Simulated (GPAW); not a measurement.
# WSi2N4 monolayer: work function by functional and basis

How far do functional and basis move the work function of WSi2N4 monolayer? Where a layer proves gapped, the work function hangs on where the smearing puts the Fermi level, and the band edges take its place.

Calculated with GPAW 26.7.0; GPAW, PAW setups; layer in a repeated cell with vacuum, relaxation of atoms and in-plane cell, in the first sound run; inputs show where later runs differ.

## Step 1: Starting point

The cell holds 7 atoms: 4 N, 2 Si and 1 W. Its edges and angles: a = 2.920 Å, b = 2.920 Å, c = 23.101 Å, α = 90.0°, β = 90.0°, γ = 120.0°. Vacuum lies along c.

Coordinates:

```cif
data_structure
_symmetry_space_group_name_H-M 'P 1'
_symmetry_Int_Tables_number 1
_cell_length_a 2.9200
_cell_length_b 2.9200
_cell_length_c 23.1010
_cell_angle_alpha 90.000
_cell_angle_beta 90.000
_cell_angle_gamma 120.000
_cell_volume 170.58
loop_
_atom_site_label
_atom_site_type_symbol
_atom_site_fract_x
_atom_site_fract_y
_atom_site_fract_z
_atom_site_occupancy
N1 N 0.00000 0.00000 0.34631 1
Si2 Si 0.33333 0.66667 0.36663 1
N3 N 0.33333 0.66667 0.44238 1
W4 W 0.00000 0.00000 0.50000 1
N5 N 0.33333 0.66667 0.55762 1
Si6 Si 0.33333 0.66667 0.63337 1
N7 N 0.00000 0.00000 0.65370 1
```

## Step 2: Relaxing the atoms

The atoms are relaxed first, since the surface dipole, and with it the work function, follows the positions of the outer layers.

File run.py:

```python
import json
import numpy as np
from ase import Atoms
from ase.filters import FrechetCellFilter
from ase.optimize import BFGS
from gpaw import GPAW, PW

slab = Atoms(
    ['N', 'Si', 'N', 'W', 'N', 'Si', 'N'],
    positions=[
        [0.00000, 0.00000, 8.00000],
        [-0.00000, 1.68586, 8.46943],
        [-0.00000, 1.68586, 10.21943],
        [0.00000, 0.00000, 11.55051],
        [-0.00000, 1.68586, 12.88159],
        [-0.00000, 1.68586, 14.63159],
        [0.00000, 0.00000, 15.10102]],
    cell=[[2.92, 0.0, 0.0], [-1.46, 2.52879, 0.0], [0.0, 0.0, 23.101]],
    pbc=[True, True, True])

slab.calc = GPAW(mode=PW(600), xc='PBE', kpts={'size': (12, 12, 1), 'gamma': True},
                 occupations={'name': 'fermi-dirac', 'width': 0.05}, nbands='200%',
                 convergence={'density': 1e-05}, maxiter=200,
                 symmetry={'tolerance': 1e-3}, txt='slab.txt')
result = {}
# The in-plane cell is free; stress needs a cell that repeats along all three vectors
path = []
opt = BFGS(FrechetCellFilter(slab, mask=[1, 1, 0, 0, 0, 1]), maxstep=0.2)
opt.attach(lambda: path.append((slab.get_potential_energy(), slab.positions.tolist(), slab.get_forces().tolist())))
result['relaxed'] = bool(opt.run(fmax=0.02, steps=45))
result['path'] = path
result['cell'] = slab.cell.tolist()
print('in-plane lattice', slab.cell.cellpar().round(4)[[0, 1, 5]])
energy = slab.get_potential_energy()
fermi = slab.calc.get_fermi_level()
v = slab.calc.get_electrostatic_potential().mean((0, 1)) - fermi
n = slab.calc.get_pseudo_density().mean((0, 1))
L = slab.cell[2, 2]
z = np.arange(len(v)) * L / len(v)
low, high = slab.positions[:, 2].min(), slab.positions[:, 2].max()
below, above = np.interp([low - 5.8, high + 5.8], z, v)
slopes = [np.interp(x, z, np.gradient(v, z)) for x in (low - 5.8, high + 5.8)]
eps = np.array([[slab.calc.get_eigenvalues(k, s) for k in range(len(slab.calc.get_ibz_k_points()))]
                for s in range(slab.calc.get_number_of_spins())]) - fermi
top, bottom = eps[eps < 0].max(), eps[eps > 0].min()
dipole = slab.get_dipole_moment()[2]
print(f'energy {energy:.4f} eV, Fermi level {fermi:.4f} eV, dipole {dipole:.5f} e A')
print(f'potential 5.8 A off the faces, from the Fermi level: lower {below:.4f} eV, upper {above:.4f} eV')
print(f'slope of the potential there: lower {slopes[0]:.5f}, upper {slopes[1]:.5f} eV/A')
print(f'nearest levels on the mesh: {top:.4f} and {bottom:.4f} eV')
print('magnetic moment', round(slab.get_magnetic_moment(), 3))
result.update(energy=energy, fermi=fermi, dipole=dipole, below=below, above=above, slopes=slopes, edges=[top, bottom],
              z=z.tolist(), v=v.tolist(), n=n.tolist(), positions=slab.positions.tolist(),
              forces=slab.get_forces(apply_constraint=False).tolist(), moments=slab.get_magnetic_moments().tolist())
json.dump(result, open('result.json', 'w'))
```

Run with:

```console
> OMP_NUM_THREADS=1 OPENBLAS_NUM_THREADS=1 python run.py
```

Output:

```text
Step          Energy          fmax
BFGS:    0      -61.370717        1.987893
BFGS:    1      -61.482344        0.857329
BFGS:    2      -61.539281        0.470436
BFGS:    3      -61.538864        0.415127
BFGS:    4      -61.524629        0.293749
BFGS:    5      -61.515054        0.206553
BFGS:    6      -61.509411        0.043730
BFGS:    7      -61.509586        0.029050
BFGS:    8      -61.509658        0.033059
BFGS:    9      -61.509303        0.028726
BFGS:   10      -61.508355        0.023664
BFGS:   11      -61.507760        0.008464
in-plane lattice [  2.8793   2.8793 120.    ]
energy -61.5078 eV, Fermi level 2.3803 eV, dipole 0.00037 e A
potential 5.8 A off the faces, from the Fermi level: lower 4.1877 eV, upper 4.1860 eV
slope of the potential there: lower -0.00008, upper 0.00086 eV/A
nearest levels on the mesh: -1.2773 and 1.1994 eV
magnetic moment 0.0
```

The job ended after 15 min (1 thread of Arm Neoverse V2, shared host; peak memory 0.54 GiB).

Numbers from this step:

| Quantity | Value |
| --- | --- |
| dipole along the normal | 3.67e-4 e·Å |
| levels nearest the Fermi level on the mesh | -1.277, 1.199 eV from the Fermi level |

The electrostatic potential energy of an electron (without an applied field's), less the Fermi level, planar mean oscillates, so the rows of the table below give means over windows of 1.11 Å about each position, cut where the curve ends. Its maxima inside the range that stand out by 2 % of the span (Å: eV): 9.6: -1.28, 10.7: -9.53, 12.4: -9.53, 13.5: -1.28. Its minima: 8.1: -24.5, 10.3: -14.2, 11.6: -30.8, 12.8: -14.2, 15.0: -24.5.

Electrostatic potential energy of an electron (without an applied field's), less the Fermi level, planar mean against z; means over each step:

z (Å), electrostatic potential energy of an electron (without an applied field's), less the Fermi level, planar mean (eV) and a bar from the least value:
```
     0.56        4.2 ##############################
     1.67        4.2 ##############################
     2.77        4.2 ##############################
     3.88        4.2 ##############################
     4.99        4.2 ##############################
     6.10        4.1 ##############################
     7.21       -1.0 #########################
     8.32      -21.2 ###
     9.43       -4.9 ####################
    10.54      -12.0 #############
    11.65      -24.1 
    12.76       -9.9 ###############
    13.87       -7.3 ##################
    14.98      -19.9 #####
    16.09        1.6 ###########################
    17.20        4.1 ##############################
    18.31        4.2 ##############################
    19.42        4.2 ##############################
    20.53        4.2 ##############################
    21.64        4.2 ##############################
    22.75        4.2 ##############################
```

Pseudo valence density, planar mean against z:

```csv
z (Å),"pseudo valence density, planar mean (e/Å³)"
5,1.3e-4
6,0.00325
7,0.0953
8,0.890
9,0.271
10,0.631
11,0.812
12,0.953
13,0.707
14,0.254
15,0.885
16,0.138
17,0.00468
18,1.8e-4
```

The relaxation lowered the energy of the cell by 0.137 eV (energies extrapolated to zero smearing; the optimiser's log prints free energies). The largest force left on a free atom is 0.0085 eV/Å.

## Step 3: Plane waves, PBE

The work function is the vacuum plateau of the electrostatic potential less the Fermi level; a dipole layer lets the two faces have plateaus of their own.

This step: GPAW, PAW setups; slab in vacuum (GPAW 26.7.0).

The cell differs from the one that the last finished run ended in (c 23.101 → 23.151 Å).

File run.py:

```python
import json
import numpy as np
from ase import Atoms
from gpaw import GPAW, PW

slab = Atoms(
    ['N', 'Si', 'N', 'W', 'N', 'Si', 'N'],
    positions=[
        [-0.00000, -0.00000, 8.00000],
        [-0.00000, 1.66238, 8.53906],
        [-0.00000, 1.66238, 10.30198],
        [-0.00000, -0.00000, 11.57560],
        [-0.00000, 1.66238, 12.84923],
        [0.00000, 1.66238, 14.61214],
        [-0.00000, 0.00000, 15.15120]],
    cell=[[2.87934, -0.0, 0.0], [-1.43967, 2.49357, 0.0], [0.0, 0.0, 23.1512]],
    pbc=[True, True, False])

slab.calc = GPAW(mode=PW(500), xc='PBE', kpts={'size': (12, 12, 1), 'gamma': True},
                 occupations={'name': 'fermi-dirac', 'width': 0.05}, nbands='200%',
                 convergence={'density': 1e-05}, maxiter=200,
                 poissonsolver={'dipolelayer': 'xy'},
                 symmetry={'tolerance': 1e-3}, txt='slab.txt')
result = {}
energy = slab.get_potential_energy()
fermi = slab.calc.get_fermi_level()
v = slab.calc.get_electrostatic_potential().mean((0, 1)) - fermi
n = slab.calc.get_pseudo_density().mean((0, 1))
L = slab.cell[2, 2]
z = np.arange(len(v)) * L / len(v)
low, high = slab.positions[:, 2].min(), slab.positions[:, 2].max()
below, above = np.interp([low - 5.8, high + 5.8], z, v)
slopes = [np.interp(x, z, np.gradient(v, z)) for x in (low - 5.8, high + 5.8)]
eps = np.array([[slab.calc.get_eigenvalues(k, s) for k in range(len(slab.calc.get_ibz_k_points()))]
                for s in range(slab.calc.get_number_of_spins())]) - fermi
top, bottom = eps[eps < 0].max(), eps[eps > 0].min()
dipole = slab.get_dipole_moment()[2]
print(f'energy {energy:.4f} eV, Fermi level {fermi:.4f} eV, dipole {dipole:.5f} e A')
print(f'potential 5.8 A off the faces, from the Fermi level: lower {below:.4f} eV, upper {above:.4f} eV')
print(f'slope of the potential there: lower {slopes[0]:.5f}, upper {slopes[1]:.5f} eV/A')
print(f'nearest levels on the mesh: {top:.4f} and {bottom:.4f} eV')
print('magnetic moment', round(slab.get_magnetic_moment(), 3))
result.update(energy=energy, fermi=fermi, dipole=dipole, below=below, above=above, slopes=slopes, edges=[top, bottom],
              z=z.tolist(), v=v.tolist(), n=n.tolist(), positions=slab.positions.tolist(),
              forces=slab.get_forces(apply_constraint=False).tolist(), moments=slab.get_magnetic_moments().tolist())
json.dump(result, open('result.json', 'w'))
```

Output:

```text
energy -59.7462 eV, Fermi level 2.2124 eV, dipole 0.00007 e A
potential 5.8 A off the faces, from the Fermi level: lower 4.3467 eV, upper 4.3455 eV
slope of the potential there: lower -0.00114, upper 0.00114 eV/A
nearest levels on the mesh: -1.1027 and 1.3462 eV
magnetic moment 0.0
```

It took 53 s on 1 thread; peak memory 0.25 GiB.

Numbers from this step:

| Property | Result |
| --- | --- |
| dipole along the normal | 7.36e-5 e·Å |
| levels nearest the Fermi level on the mesh | -1.103, 1.346 eV from the Fermi level |
| upper work function | 4.345 eV |
| lower work function | 4.347 eV |
| upper ionisation energy | 5.448 eV |

The electrostatic potential energy of an electron (without an applied field's), less the Fermi level, planar mean oscillates, so the rows of the table below give means over windows of 1.06 Å about each position, cut where the curve ends. Its maxima inside the range that stand out by 2 % of the span (Å: eV): 9.6: -1.09, 10.7: -9.36, 12.4: -9.36, 13.5: -1.09. Its minima: 8.1: -24.4, 10.3: -14.3, 11.6: -30.6, 12.8: -14.3, 15.0: -24.4.

Electrostatic potential energy of an electron (without an applied field's), less the Fermi level, planar mean against z; means over each step:

z (Å), electrostatic potential energy of an electron (without an applied field's), less the Fermi level, planar mean (eV) and a bar from the least value:
```
     0.53        4.3 ##############################
     1.59        4.3 ##############################
     2.65        4.3 ##############################
     3.71        4.3 ##############################
     4.77        4.3 ##############################
     5.83        4.3 ##############################
     6.89        2.8 ############################
     7.95      -16.8 ###
     9.01      -11.5 ##########
    10.07       -7.5 ###############
    11.13      -19.5 
    12.19      -16.5 ####
    13.25       -6.0 #################
    14.31      -14.9 ######
    15.37      -13.1 ########
    16.43        3.4 #############################
    17.49        4.3 ##############################
    18.55        4.3 ##############################
    19.61        4.3 ##############################
    20.67        4.3 ##############################
    21.73        4.3 ##############################
    22.79        4.3 ##############################
```

The pseudo valence density, planar mean by z:

```csv
z (Å),"pseudo valence density, planar mean (e/Å³)"
5.0,1.2e-4
5.5,6.2e-4
6.0,0.00308
6.5,0.0166
7.0,0.0909
7.5,0.436
8.0,0.877
8.5,0.571
9.0,0.278
9.5,0.284
10.0,0.616
10.5,0.791
11.0,0.766
11.5,1.73
12.0,1.01
12.5,0.760
13.0,0.712
13.5,0.339
14.0,0.254
14.5,0.432
15.0,0.876
15.5,0.624
16.0,0.147
16.5,0.0279
17.0,0.00503
17.5,1.0e-3
18.0,1.9e-4
18.5,4.0e-5
```

Force by atom:

```csv
atom,x (eV/Å),y (eV/Å),z (eV/Å),size
N1,0.000,0.000,-0.186,0.186
Si2,0.000,0.000,0.040,0.040
N3,0.000,0.000,0.047,0.047
W4,0.000,0.000,0.000,0.000
N5,0.000,0.000,-0.047,0.047
Si6,0.000,0.000,-0.040,0.040
N7,0.000,0.000,0.186,0.186
```

The layer is gapped, so the Fermi level lies somewhere inside the gap, set by smearing and numerics, and these work functions are no property of the material; the band edges below the vacuum level are. The potential is flat to 0.001 eV/Å where it is read, so the vacuum is wide enough.

## Step 4: Self-consistent run: xc = "vdW-DF2"

The same geometry under vdW-DF2, to see how far the functional moves the levels against the vacuum (the van der Waals functionals take revPBE setups).

run.py: that of step 3 with these lines changed.

```diff
@@ -18,3 +18,3 @@
 
-slab.calc = GPAW(mode=PW(500), xc='PBE', kpts={'size': (12, 12, 1), 'gamma': True},
+slab.calc = GPAW(mode=PW(500), xc='vdW-DF2', kpts={'size': (12, 12, 1), 'gamma': True},
                  occupations={'name': 'fermi-dirac', 'width': 0.05}, nbands='200%',
```

Output:

```text
energy -290.2513 eV, Fermi level 2.0276 eV, dipole 0.00007 e A
potential 5.8 A off the faces, from the Fermi level: lower 4.7341 eV, upper 4.7328 eV
slope of the potential there: lower -0.00117, upper 0.00117 eV/A
nearest levels on the mesh: -1.2110 and 0.9358 eV
magnetic moment 0.0
```

The job ended after 77 s (1 thread; peak memory 0.39 GiB).

This step gave:

```yaml
dipole_along_the_normal: 7.42e-5 e·Å
levels_nearest_the_fermi_level_on_the_mesh: -1.211, 0.9358 eV from the Fermi level
upper_work_function: 4.733 eV
lower_work_function: 4.734 eV
upper_ionisation_energy: 5.944 eV
```

The electrostatic potential energy of an electron (without an applied field's), less the Fermi level, planar mean oscillates, so the rows of the table below give means over windows of 1.06 Å about each position, cut where the curve ends. Its maxima inside the range that stand out by 2 % of the span (Å: eV): 9.6: -1.35, 10.7: -9.53, 12.4: -9.53, 13.5: -1.35. Its minima: 8.1: -24.2, 10.3: -14.3, 11.6: -31.0, 12.8: -14.3, 15.0: -24.2.

Table of electrostatic potential energy of an electron (without an applied field's), less the Fermi level, planar mean by z; means over each step:

z (Å), electrostatic potential energy of an electron (without an applied field's), less the Fermi level, planar mean (eV) and a bar from the least value:
```
     0.53        4.7 ##############################
     1.59        4.7 ##############################
     2.65        4.7 ##############################
     3.71        4.7 ##############################
     4.77        4.7 ##############################
     5.83        4.7 ##############################
     6.89        3.0 ############################
     7.95      -16.7 ####
     9.01      -11.7 ##########
    10.07       -7.7 ###############
    11.13      -19.8 
    12.19      -16.8 ####
    13.25       -6.2 #################
    14.31      -15.1 ######
    15.37      -13.0 ########
    16.43        3.7 #############################
    17.49        4.7 ##############################
    18.55        4.7 ##############################
    19.61        4.7 ##############################
    20.67        4.7 ##############################
    21.73        4.7 ##############################
    22.79        4.7 ##############################
```

The pseudo valence density, planar mean oscillates, so the rows of the table below give means over windows of 1 Å about each position, cut where the curve ends. Its maxima inside the range that stand out by 2 % of the span (Å: e/Å³): 8.1: 0.908, 10.4: 0.813, 11.6: 1.83, 12.7: 0.813, 15.0: 0.908. Its minima: 9.3: 0.238, 10.8: 0.701, 12.3: 0.701, 13.9: 0.238.

Pseudo valence density, planar mean against z; means over each step:

```csv
z (Å),"pseudo valence density, planar mean (e/Å³)"
4,1.7e-5
5,2.6e-4
6,0.00557
7,0.136
8,0.749
9,0.321
10,0.583
11,1.00
12,1.14
13,0.655
14,0.292
15,0.740
16,0.215
17,0.00911
18,4.1e-4
19,2.4e-5
```

Force by atom:

```csv
atom,x (eV/Å),y (eV/Å),z (eV/Å),size
N1,0.000,0.000,0.292,0.292
Si2,0.000,0.000,-0.495,0.495
N3,0.000,0.000,-0.527,0.527
W4,0.000,0.000,0.000,0.000
N5,0.000,0.000,0.527,0.527
Si6,0.000,0.000,0.495,0.495
N7,0.000,0.000,-0.292,0.292
```

The highest filled level lies 1.21 eV under the Fermi level, so the ionisation energy from the upper face is 4.733 + 1.21 = 5.944 eV, against 5.448 eV in the base run.

## Step 5: Self-consistent run: xc = "RPBE"

The same geometry under RPBE, to see how far the functional moves the levels against the vacuum.

run.py: that of step 4 with these lines changed.

```diff
@@ -18,3 +18,3 @@
 
-slab.calc = GPAW(mode=PW(500), xc='vdW-DF2', kpts={'size': (12, 12, 1), 'gamma': True},
+slab.calc = GPAW(mode=PW(500), xc='RPBE', kpts={'size': (12, 12, 1), 'gamma': True},
                  occupations={'name': 'fermi-dirac', 'width': 0.05}, nbands='200%',
```

Output:

```text
energy -56.6975 eV, Fermi level 2.3633 eV, dipole 0.00007 e A
potential 5.8 A off the faces, from the Fermi level: lower 4.1837 eV, upper 4.1824 eV
slope of the potential there: lower -0.00112, upper 0.00112 eV/A
nearest levels on the mesh: -1.1146 and 1.3582 eV
magnetic moment 0.0
```

The job ended after 53 s (1 thread; peak memory 0.25 GiB).

Numbers from this step:

```
dipole along the normal                    : 7.38e-5 e·Å
levels nearest the Fermi level on the mesh : -1.115, 1.358 eV from the Fermi level
upper work function                        : 4.182 eV
lower work function                        : 4.184 eV
upper ionisation energy                    : 5.297 eV
```

The highest filled level lies 1.11 eV under the Fermi level, so the ionisation energy from the upper face is 4.182 + 1.11 = 5.297 eV, against 5.448 eV in the base run.

## Step 6: Self-consistent run: xc = "revPBE"

The same geometry under revPBE, to see how far the functional moves the levels against the vacuum.

run.py: that of step 5 with these lines changed.

```diff
@@ -18,3 +18,3 @@
 
-slab.calc = GPAW(mode=PW(500), xc='RPBE', kpts={'size': (12, 12, 1), 'gamma': True},
+slab.calc = GPAW(mode=PW(500), xc='revPBE', kpts={'size': (12, 12, 1), 'gamma': True},
                  occupations={'name': 'fermi-dirac', 'width': 0.05}, nbands='200%',
```

Output:

```text
energy -57.1694 eV, Fermi level 2.3080 eV, dipole 0.00007 e A
potential 5.8 A off the faces, from the Fermi level: lower 4.2314 eV, upper 4.2302 eV
slope of the potential there: lower -0.00113, upper 0.00113 eV/A
nearest levels on the mesh: -1.0780 and 1.3863 eV
magnetic moment 0.0
```

Wall time 53 s (1 thread); peak memory 0.25 GiB.

Numbers from this step:

```
levels nearest the Fermi level on the mesh : -1.078, 1.386 eV from the Fermi level
upper work function                        : 4.230 eV
lower work function                        : 4.231 eV
upper ionisation energy                    : 5.308 eV
```

The highest filled level lies 1.08 eV under the Fermi level, so the ionisation energy from the upper face is 4.230 + 1.08 = 5.308 eV, against 5.448 eV in the base run.

## Step 7: Self-consistent run: xc = "LDA"

The same geometry under LDA, to see how far the functional moves the levels against the vacuum.

run.py: that of step 6 with these lines changed.

```diff
@@ -18,3 +18,3 @@
 
-slab.calc = GPAW(mode=PW(500), xc='revPBE', kpts={'size': (12, 12, 1), 'gamma': True},
+slab.calc = GPAW(mode=PW(500), xc='LDA', kpts={'size': (12, 12, 1), 'gamma': True},
                  occupations={'name': 'fermi-dirac', 'width': 0.05}, nbands='200%',
```

Output:

```text
energy -66.3979 eV, Fermi level 1.8066 eV, dipole 0.00007 e A
potential 5.8 A off the faces, from the Fermi level: lower 4.7698 eV, upper 4.7685 eV
slope of the potential there: lower -0.00117, upper 0.00117 eV/A
nearest levels on the mesh: -1.0446 and 1.3451 eV
magnetic moment 0.0
```

It took 51 s on 1 thread; peak memory 0.25 GiB.

Numbers from this step:

```
dipole along the normal                    : 7.35e-5 e·Å
levels nearest the Fermi level on the mesh : -1.045, 1.345 eV from the Fermi level
upper work function                        : 4.769 eV
lower work function                        : 4.770 eV
upper ionisation energy                    : 5.813 eV
```

The highest filled level lies 1.04 eV under the Fermi level, so the ionisation energy from the upper face is 4.769 + 1.04 = 5.813 eV, against 5.448 eV in the base run.

[end of part 1 of 2]

[Logs are printed without paths, hosts, clocks, repeated set-up lines and the standing remarks that a program may print on its own settings, such as how far it seeks lower states.]

[Hosts, paths, dates, database ids (printed as entryN), source tags and the programs' standing remarks are cut or masked in the printed files.]
